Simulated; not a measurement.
# Li2O (Fm-3m): the host for defect calculations

Aim: the runs on the perfect crystal Li2O (Fm-3m) that a defect calculation needs first.

Calculated with an electronic-structure code; plane-wave PAW DFT, PBE; relaxation of the defect-free supercell from random displacements, a test of the host's stability.

## (1) Set-up

The cell holds 96 atoms: 64 Li and 32 O. Cell: a = 9.251 Å, b = 9.251 Å, c = 9.251 Å, α = 90.0°, β = 90.0°, γ = 90.0°.

## (2) Defect free supercell relaxed from displaced atoms

The input displaces the atoms at random before the relaxation, so that it can leave a symmetric saddle if there is one.

File pristine.rattled/input.yaml:

```yaml
crystal:
  lattice:
    - [9.2514686613, 0.0, 0.0]
    - [0.0, 9.2514686613, 0.0]
    - [0.0, 0.0, 9.2514686613]
  atoms:
    - { symbol: Li, position: [0.125, 0.125, 0.375] }
    - { symbol: Li, position: [0.125, 0.375, 0.125] }
    - { symbol: Li, position: [0.375, 0.125, 0.125] }
    - { symbol: Li, position: [0.375, 0.375, 0.375] }
    - { symbol: Li, position: [0.125, 0.125, 0.125] }
    - { symbol: Li, position: [0.125, 0.375, 0.375] }
    - { symbol: Li, position: [0.375, 0.125, 0.375] }
    - { symbol: Li, position: [0.375, 0.375, 0.125] }
    - { symbol: O, position: [0.0, 0.0, 0.0] }
    - { symbol: O, position: [0.0, 0.25, 0.25] }
    - { symbol: O, position: [0.25, 0.0, 0.25] }
    - { symbol: O, position: [0.25, 0.25, 0.0] }
    - { symbol: Li, position: [0.125, 0.125, 0.875] }
    - { symbol: Li, position: [0.125, 0.375, 0.625] }
    - { symbol: Li, position: [0.375, 0.125, 0.625] }
    - { symbol: Li, position: [0.375, 0.375, 0.875] }
    - { symbol: Li, position: [0.125, 0.125, 0.625] }
    - { symbol: Li, position: [0.125, 0.375, 0.875] }
    - { symbol: Li, position: [0.375, 0.125, 0.875] }
    - { symbol: Li, position: [0.375, 0.375, 0.625] }
    - { symbol: O, position: [0.0, 0.0, 0.5] }
    - { symbol: O, position: [0.0, 0.25, 0.75] }
    - { symbol: O, position: [0.25, 0.0, 0.75] }
    - { symbol: O, position: [0.25, 0.25, 0.5] }
    - { symbol: Li, position: [0.125, 0.625, 0.375] }
    - { symbol: Li, position: [0.125, 0.875, 0.125] }
    - { symbol: Li, position: [0.375, 0.625, 0.125] }
    - { symbol: Li, position: [0.375, 0.875, 0.375] }
    - { symbol: Li, position: [0.125, 0.625, 0.125] }
    - { symbol: Li, position: [0.125, 0.875, 0.375] }
[... 60 atom lines left out ...]
    - { symbol: Li, position: [0.875, 0.625, 0.875] }
    - { symbol: Li, position: [0.875, 0.875, 0.625] }
    - { symbol: O, position: [0.5, 0.5, 0.5] }
    - { symbol: O, position: [0.5, 0.75, 0.75] }
    - { symbol: O, position: [0.75, 0.5, 0.75] }
    - { symbol: O, position: [0.75, 0.75, 0.5] }
basis:
  ecutwfc: 420
  xc_grid: 2
hamiltonian:
  xc: pbe
kpoints:
  mp_grid: { grid: [1, 1, 1] }
scf:
  occupations: { method: fermi_dirac, width: 0.01 }
  max_iter: 80
output:
  forces: true
relax:
  f_tol: 0.01
  max_steps: 120
  random_displacement: { amplitude: 0.08, seed: 57 }
checkpoint:
  write: "../pristine.rattled.run"
  compress: false
  write_wavefunctions: false
  write_every: 100000
```

The run is started by

```bash
$ dft run input.yaml --threads 4 --pin off --max-ram 7536MiB --backend cpu --events-out ev --progress --plain --runs-dir out
```

Numbers of over 12 decimals in the logs are rounded to 6 here.

The log of the run:

```text
[... repeated set-up lines and file paths are left out, and long positions are rounded to six places ...]
Engine: dft, aarch64-unknown-linux-gnu
Pseudopotentials: kind: paw
Pseudopotential: Li, paw, valence charge 3, recommended cutoff 420 eV (normal), Li.paw
Pseudopotential: O, paw, valence charge 6, recommended cutoff 420 eV (normal), O.paw
Functional definition: PBE
  parameter kappa = 0.804
  parameter beta = 0.066725
  exchange = pbe_x(kappa = kappa, mu = beta*pi^2/3)
  correlation = pbe_c(beta = beta)
Crystal: 96 atoms, lattice volume = 791.830 Å³
Basis set: ecut = 420 eV, 15515 PW (Γ), exchange–correlation on 128×128×128 points (8 copies of the dense FFT grid, shifted against one another)
Bands: 288, of which v1, the nominal top of the filled ones, is band 192 counted from 1 (191 counted from 0)
Symmetry: 1 space group operations
k-points: 1
Non-local potential: Li, projectors of the file, l = 0: 3, l = 1: 2, l = 2: 1
Non-local potential: O, projectors of the file, l = 0: 2, l = 1: 2, l = 2: 1
PAW form: soft (Blöchl's): semilocal exchange-correlation on the pseudo side does not see the compensation charge
PAW one-centre angular grid: Li, 110 points (default); XC on 64 Gauss nodes
PAW one-centre angular grid: O, 110 points (default); XC on 64 Gauss nodes
Initial density: superposition of atomic densities (neutral atoms: chi_scale 0, normalization atom), corrected by the library's trained network
Initial wavefunctions: pseudopotential atomic-orbital guess
Functional: x = pbe(κ = 0.804, μ = 0.219515), c = pbe(β = 0.066725)
SCF iter   1: F=—  HF=-31353.341473 eV  |F-HF|=—  |Δ(HF+E_count)|=         —  Δρ=7.09e-4  dr2=2.87e-3  ethr=1.77e-3  ⟨swp⟩=6.0  Hψ=1266  notcnv=0  defer=42
preconditioner: auto → Resta (q_TF=auto, 2.418 Å⁻¹)  ε∞=3.0  [insulator: Δε(μ)=4.679 eV  Ē_g=15.014 eV  σ=0.010 eV  W_gap=1.00  n_scr=178 (ndim 8)  ℏωp=21.1 eV  f_vac=0.000  D(μ)=0.00/eV (n_scr^D=0)  ε∞_Penn≈3.0]
SCF iter   2: F=—  HF=-31353.333230 eV  |F-HF|=—  |Δ(HF+E_count)|=   8.24e-3  Δρ=3.89e-4  dr2=1.07e-3  ethr=7.47e-7  ⟨swp⟩=2.0  Hψ=425  notcnv=0  defer=92
SCF iter   3: F=—  HF=-31353.335740 eV  |F-HF|=—  |Δ(HF+E_count)|=   2.51e-3  Δρ=1.63e-4  dr2=2.08e-4  ethr=2.80e-7  ⟨swp⟩=2.0  Hψ=323  notcnv=0  defer=92
SCF iter   4: F=—  HF=-31353.335747 eV  |F-HF|=—  |Δ(HF+E_count)|=   6.14e-6  Δρ=5.07e-5  dr2=2.61e-5  ethr=5.42e-8  ⟨swp⟩=2.0  Hψ=291  notcnv=0  defer=92
iter 5 did not close the SCF: its close was put off for the readings that it lacked (scf_convergence_deferred on its scf_iter line)
SCF iter   5: F=-31353.335743 eV  HF=-31353.335743 eV  |F-HF|=2.19e-7  |Δ(HF+E_count)|=   3.18e-6  Δρ=8.49e-6  dr2=1.06e-6  ethr=6.79e-9  ⟨swp⟩=2.0  Hψ=292  notcnv=0  defer=92
SCF iter   6: F=-31353.335743 eV  HF=-31353.335743 eV  |F-HF|=2.98e-8  |Δ(HF+E_count)|=   8.79e-8  Δρ=3.10e-6  dr2=7.30e-8  ethr=2.75e-10  ⟨swp⟩=2.0  Hψ=644  notcnv=0
SCF 1 converged in 6 iterations: F = -31353.335743 eV  dr2 = 7.30e-8
  greatest PAW one-centre occupation: 1.000 electrons in one spin orbital (limit 2), on the Li atom at site 18 (counted from 0), in its partial waves of l = 0
relax step   1: F+E_penalty+E_count = -31353.33574344 eV  Δ(F+E_penalty+E_count) = +0.000e0 eV  max|allowed force component| = 9.450e-1 eV/Å  Δτ_max = 0.0000 Å  (6 SCF iters, dr2 threshold 2.50e-6 eV, accepted)
[... the SCF cycles and remarks between the steps are left out from here to the last step ...]
relax step   2: F+E_penalty+E_count = -31354.66337435 eV  Δ(F+E_penalty+E_count) = -1.328e0 eV  max|allowed force component| = 6.160e-1 eV/Å  Δτ_max = 0.0644 Å  (6 SCF iters, dr2 threshold 5.58e-5 eV, accepted)
relax step   3: F+E_penalty+E_count = -31355.40117536 eV  Δ(F+E_penalty+E_count) = -7.378e-1 eV  max|allowed force component| = 1.008e-2 eV/Å  Δτ_max = 0.0803 Å  (6 SCF iters, dr2 threshold 2.37e-5 eV, accepted)
relax step   4: F+E_penalty+E_count = -31355.40117555 eV  Δ(F+E_penalty+E_count) = -1.915e-7 eV  max|allowed force component| = 1.007e-2 eV/Å  Δτ_max = 0.0000 Å  (6 SCF iters, accepted)
SCF iter   1: F=—  HF=-31355.401826 eV  |F-HF|=—  |Δ(HF+E_count)|=         —  Δρ=4.39e-4  dr2=6.17e-4  ethr=5.14e-6  ⟨swp⟩=4.0  Hψ=464  notcnv=0  defer=92
SCF iter   2: F=—  HF=-31355.402042 eV  |F-HF|=—  |Δ(HF+E_count)|=   2.16e-4  Δρ=2.39e-4  dr2=1.97e-4  ethr=1.61e-7  ⟨swp⟩=1.0  Hψ=332  notcnv=0  defer=92
SCF iter   3: F=—  HF=-31355.402180 eV  |F-HF|=—  |Δ(HF+E_count)|=   1.38e-4  Δρ=1.22e-5  dr2=9.24e-7  ethr=5.13e-8  ⟨swp⟩=2.0  Hψ=324  notcnv=0  defer=92
SCF iter   4: F=—  HF=-31355.402009 eV  |F-HF|=—  |Δ(HF+E_count)|=   1.72e-4  Δρ=3.89e-6  dr2=9.20e-8  ethr=2.60e-11  ⟨swp⟩=2.0  Hψ=738  notcnv=0
iter 5 did not close the SCF: its close was put off for the readings that it lacked (scf_convergence_deferred on its scf_iter line)
SCF iter   5: F=-31355.402009 eV  HF=-31355.402009 eV  |F-HF|=4.70e-9  |Δ(HF+E_count)|=   6.09e-8  Δρ=1.32e-6  dr2=9.03e-9  ethr=2.40e-11  ⟨swp⟩=2.0  Hψ=322  notcnv=0  defer=92
SCF iter   6: F=-31355.402009 eV  HF=-31355.402009 eV  |F-HF|=1.09e-10  |Δ(HF+E_count)|=  1.42e-10  Δρ=2.35e-7  dr2=4.72e-10  ethr=2.35e-12  ⟨swp⟩=1.0  Hψ=614  notcnv=0
SCF 5 converged in 6 iterations: F = -31355.402009 eV  dr2 = 4.72e-10
relax step   5: F+E_penalty+E_count = -31355.40200881 eV  Δ(F+E_penalty+E_count) = -8.333e-4 eV  max|allowed force component| = 6.526e-4 eV/Å  Δτ_max = 0.0075 Å  (6 SCF iters, accepted)
SCF converged after 6 iterations
Free energy (F): -31355.402009 eV
Harris-Foulkes:  -31355.402009 eV  (|F-HF|=1.09e-10)
Internal energy: -31355.402009 eV  (E = F + TS)
E sigma→0 (E₀):  -31355.402009 eV
Fermi energy:    5.401500 eV
--- Per-component energies (eV) ---
  E_band       = -5567.394034
  E_kinetic    = 7122.878112
  E_local      = -18211.541919  (includes V_loc(G=0)·N_el)
  E_nonlocal   = -579.038457
  E_hartree    = 6024.641992
  E_xc         = -3121.342037
  E_vxc        = -3994.504528  (∫ρ·V_xc dr)
  E_paw        = -6406.913095  (= ΣΔE_a)
  E_vpaw       = -1954.555916  (= ΣTr[D̂ρ^β])
  E_aug_tail   = 0.083656  (compensation charges beyond the density's cutoff)
  E_ewald      = -16184.170261
  E_smearing   = -0.000000  (= −TS)
  E_closure    = 0.000000  (closes the sum)
  Σ components = -31355.402009   (vs F -31355.402009, Δ=0.00e0)
--- Forces (eV/Å), atoms counted from 1 ---
  atom   1  Li    -0.00007834     0.00018527    -0.00030440
  atom   2  Li    -0.00003527    -0.00032097    -0.00033880
  atom   3  Li     0.00024232     0.00027407    -0.00053417
  atom   4  Li    -0.00025497    -0.00019909     0.00007424
  atom   5  Li     0.00014880    -0.00026333    -0.00027220
[...]
atom  13  Li     0.00005295    -0.00041941    -0.00034009
  atom  14  Li     0.00007042     0.00004606    -0.00023199
  atom  15  Li     0.00001435     0.00014031    -0.00041988
  atom  16  Li    -0.00013064    -0.00036492     0.00024260
  atom  17  Li    -0.00001017    -0.00008144    -0.00031800
  atom  18  Li    -0.00005109    -0.00044330    -0.00038740
  atom  19  Li     0.00019007    -0.00035921    -0.00042347
  atom  20  Li     0.00016809     0.00014073     0.00023934
  atom  21  O     -0.00015207     0.00002117    -0.00004099
  atom  22  O      0.00007776    -0.00014301    -0.00013919
  atom  23  O     -0.00004340    -0.00012936    -0.00007890
  atom  24  O      0.00002305     0.00002216    -0.00010285
  atom  25  Li     0.00051166     0.00017614     0.00011826
  atom  26  Li    -0.00003553    -0.00017482     0.00001326
  atom  27  Li    -0.00002950     0.00024274     0.00039021
  atom  28  Li    -0.00033869    -0.00000418     0.00002488
  atom  29  Li    -0.00017392    -0.00020282     0.00010251
  atom  30  Li    -0.00025538     0.00009680    -0.00001444
  atom  31  Li     0.00065259    -0.00002174     0.00034674
  atom  32  Li    -0.00000943     0.00016690     0.00000913
  atom  33  O      0.00009381    -0.00016300     0.00009960
  atom  34  O     -0.00000563    -0.00008572     0.00001787
  atom  35  O      0.00018853     0.00008415     0.00021524
  atom  36  O     -0.00004747     0.00003079     0.00009303
  atom  37  Li     0.00020513    -0.00059806     0.00003828
  atom  38  Li     0.00009216    -0.00011500     0.00014083
  atom  39  Li    -0.00034240    -0.00001066     0.00039592
  atom  40  Li    -0.00049949    -0.00027310    -0.00018133
[...]
atom  85  Li     0.00014954     0.00046763     0.00020490
  atom  86  Li     0.00009811     0.00017161     0.00008605
  atom  87  Li    -0.00039352     0.00027103    -0.00007051
  atom  88  Li    -0.00055184    -0.00004415     0.00007481
  atom  89  Li    -0.00042630     0.00012015     0.00015482
  atom  90  Li    -0.00057317     0.00028363     0.00010915
  atom  91  Li     0.00030181    -0.00003556    -0.00034651
  atom  92  Li     0.00016528     0.00026893    -0.00007088
  atom  93  O      0.00012616     0.00008203     0.00023243
  atom  94  O     -0.00009225    -0.00001184     0.00007279
  atom  95  O      0.00002677     0.00003677     0.00009990
  atom  96  O     -0.00001318     0.00016322     0.00003786
  max |Σ_I F_I| component: 2.44e-6 eV/Å
--- Relaxed structure (5 steps of the walk, 5 accepted, 0 SCFs on fresh bases) ---
  F+E_penalty+E_count = -31355.40200881 eV   max|allowed force component| = 6.526e-4 eV/Å
  atoms:
    - { symbol: Li, position: [0.124699, 0.124907, 0.375624] }
    - { symbol: Li, position: [0.124691, 0.374948, 0.125623] }
    - { symbol: Li, position: [0.374689, 0.124900, 0.125634] }
    - { symbol: Li, position: [0.374711, 0.374926, 0.375579] }
    - { symbol: Li, position: [0.124691, 0.124947, 0.125623] }
    - { symbol: Li, position: [0.124707, 0.374905, 0.375621] }
    - { symbol: Li, position: [0.374696, 0.124923, 0.375630] }
    - { symbol: Li, position: [0.374692, 0.374897, 0.125577] }
    - { symbol: O, position: [-0.000291, -6.340322706516333e-5, 0.000602] }
    - { symbol: O, position: [-0.000305, 0.249925, 0.250605] }
    - { symbol: O, position: [0.249704, -7.690373274268974e-5, 0.250609] }
    - { symbol: O, position: [0.249696, 0.249936, 0.000610] }
    - { symbol: Li, position: [0.124694, 0.124961, 0.875625] }
    - { symbol: Li, position: [0.124686, 0.374924, 0.625621] }
    - { symbol: Li, position: [0.374703, 0.124911, 0.625630] }
    - { symbol: Li, position: [0.374708, 0.374949, 0.875576] }
    - { symbol: Li, position: [0.124704, 0.124927, 0.625625] }
    - { symbol: Li, position: [0.124707, 0.374962, 0.875624] }
    - { symbol: Li, position: [0.374691, 0.124948, 0.875631] }
    - { symbol: Li, position: [0.374684, 0.374911, 0.625577] }
    - { symbol: O, position: [-0.000294, -8.394833131805032e-5, 0.500603] }
    - { symbol: O, position: [-0.000302, 0.249927, 0.750607] }
    - { symbol: O, position: [0.249708, -6.641340250633805e-5, 0.750607] }
    - { symbol: O, position: [0.249698, 0.249918, 0.500609] }
    - { symbol: Li, position: [0.124652, 0.624907, 0.375587] }
    - { symbol: Li, position: [0.124702, 0.874945, 0.125593] }
    - { symbol: Li, position: [0.374711, 0.624900, 0.125558] }
    - { symbol: Li, position: [0.374725, 0.874921, 0.375595] }
    - { symbol: Li, position: [0.124713, 0.624945, 0.125586] }
    - { symbol: Li, position: [0.124725, 0.874909, 0.375593] }
    - { symbol: Li, position: [0.374649, 0.624922, 0.375559] }
    - { symbol: Li, position: [0.374700, 0.874903, 0.125596] }
    - { symbol: O, position: [-0.000303, 0.499938, 0.000597] }
    - { symbol: O, position: [-0.000300, 0.749927, 0.250595] }
    - { symbol: O, position: [0.249690, 0.499919, 0.250586] }
    - { symbol: O, position: [0.249710, 0.749934, 0.000586] }
    - { symbol: Li, position: [0.124687, 0.624965, 0.875588] }
    - { symbol: Li, position: [0.124693, 0.874927, 0.625589] }
    - { symbol: Li, position: [0.374734, 0.624915, 0.625559] }
    - { symbol: Li, position: [0.374747, 0.874946, 0.875600] }
    - { symbol: Li, position: [0.124735, 0.624922, 0.625592] }
    - { symbol: Li, position: [0.124747, 0.874964, 0.875589] }
    - { symbol: Li, position: [0.374691, 0.624946, 0.875559] }
    - { symbol: Li, position: [0.374694, 0.874916, 0.625597] }
    - { symbol: O, position: [-0.000306, 0.499912, 0.500599] }
    - { symbol: O, position: [-0.000288, 0.749926, 0.750595] }
    - { symbol: O, position: [0.249704, 0.499933, 0.750589] }
    - { symbol: O, position: [0.249701, 0.749918, 0.500585] }
    - { symbol: Li, position: [0.624698, 0.124901, 0.375593] }
    - { symbol: Li, position: [0.624690, 0.374932, 0.125584] }
    - { symbol: Li, position: [0.874691, 0.124931, 0.125595] }
    - { symbol: Li, position: [0.874708, 0.374922, 0.375586] }
    - { symbol: Li, position: [0.624689, 0.124929, 0.125591] }
    - { symbol: Li, position: [0.624709, 0.374901, 0.375582] }
    - { symbol: Li, position: [0.874697, 0.124924, 0.375595] }
    - { symbol: Li, position: [0.874689, 0.374930, 0.125583] }
    - { symbol: O, position: [0.499704, -8.350796513085506e-5, 0.000598] }
    - { symbol: O, position: [0.499697, 0.249915, 0.250596] }
    - { symbol: O, position: [0.749702, -8.07287470341803e-5, 0.250591] }
    - { symbol: O, position: [0.749696, 0.249917, 0.000590] }
[...]
- { symbol: O, position: [0.499703, -9.082616177319246e-5, 0.500598] }
    - { symbol: O, position: [0.499697, 0.249912, 0.750595] }
    - { symbol: O, position: [0.749707, -9.441360539318913e-5, 0.750593] }
    - { symbol: O, position: [0.749698, 0.249907, 0.500592] }
[...]
- { symbol: Li, position: [0.624713, 0.624930, 0.125579] }
    - { symbol: Li, position: [0.624724, 0.874902, 0.375578] }
    - { symbol: Li, position: [0.874651, 0.624924, 0.375605] }
    - { symbol: Li, position: [0.874703, 0.874934, 0.125594] }
    - { symbol: O, position: [0.499701, 0.499916, 0.000578] }
    - { symbol: O, position: [0.499696, 0.749914, 0.250579] }
    - { symbol: O, position: [0.749691, 0.499921, 0.250589] }
    - { symbol: O, position: [0.749710, 0.749921, 0.000589] }
    - { symbol: Li, position: [0.624689, 0.624884, 0.875575] }
    - { symbol: Li, position: [0.624693, 0.874902, 0.625581] }
    - { symbol: Li, position: [0.874735, 0.624896, 0.625604] }
    - { symbol: Li, position: [0.874748, 0.874925, 0.875594] }
    - { symbol: Li, position: [0.624735, 0.624904, 0.625575] }
    - { symbol: Li, position: [0.624748, 0.874888, 0.875581] }
    - { symbol: Li, position: [0.874685, 0.624926, 0.875609] }
    - { symbol: Li, position: [0.874692, 0.874896, 0.625597] }
    - { symbol: O, position: [0.499694, 0.499910, 0.500576] }
    - { symbol: O, position: [0.499714, 0.749914, 0.750581] }
    - { symbol: O, position: [0.749701, 0.499908, 0.750586] }
    - { symbol: O, position: [0.749702, 0.749907, 0.500588] }
```

The job ended after 57 s (4 threads of Arm Neoverse N1, shared host; peak memory 0.94 GiB; 2.5 min of CPU time).

The steps of the relaxation:

```
step  energy less that of the first step (eV)  largest force component (eV/Å)
   1                                   0.0000                          0.9450
   2                                  -1.3276                          0.6160
   3                                  -2.0654                          0.0101
   4                                  -2.0654                          0.0101
   5                                  -2.0663                          0.0007
```

The relaxation ends 22 meV an atom lower than the displaced start, with a largest force component of 6.5e-4 eV/Å.

## (3) Results

| Property | Result |
| --- | --- |
| symmetric supercell less the displaced and relaxed one | 0.000 eV |

What this shows: The energy fell by 2.066 eV from the randomly displaced start; the atoms end within 0.005 Å of the sites as typed, once the mean shift is taken out. The displaced cell ends within 0.01 eV of the symmetric one, so no lower structure shows in this supercell. All at zero temperature.

[Logs are printed without paths, hosts, clocks, repeated set-up lines and the standing remarks that a program may print on its own settings, such as how far it seeks lower states.]

[Hosts, paths, dates, database ids (printed as entryN), source tags and the programs' standing remarks are cut or masked in the printed files.]

[Runs of the host that timed out are not shown.]

[For some hosts the program warned that the k-mesh of the response run may be too coarse for force constants and the static dielectric constant; such warnings are not always shown.]
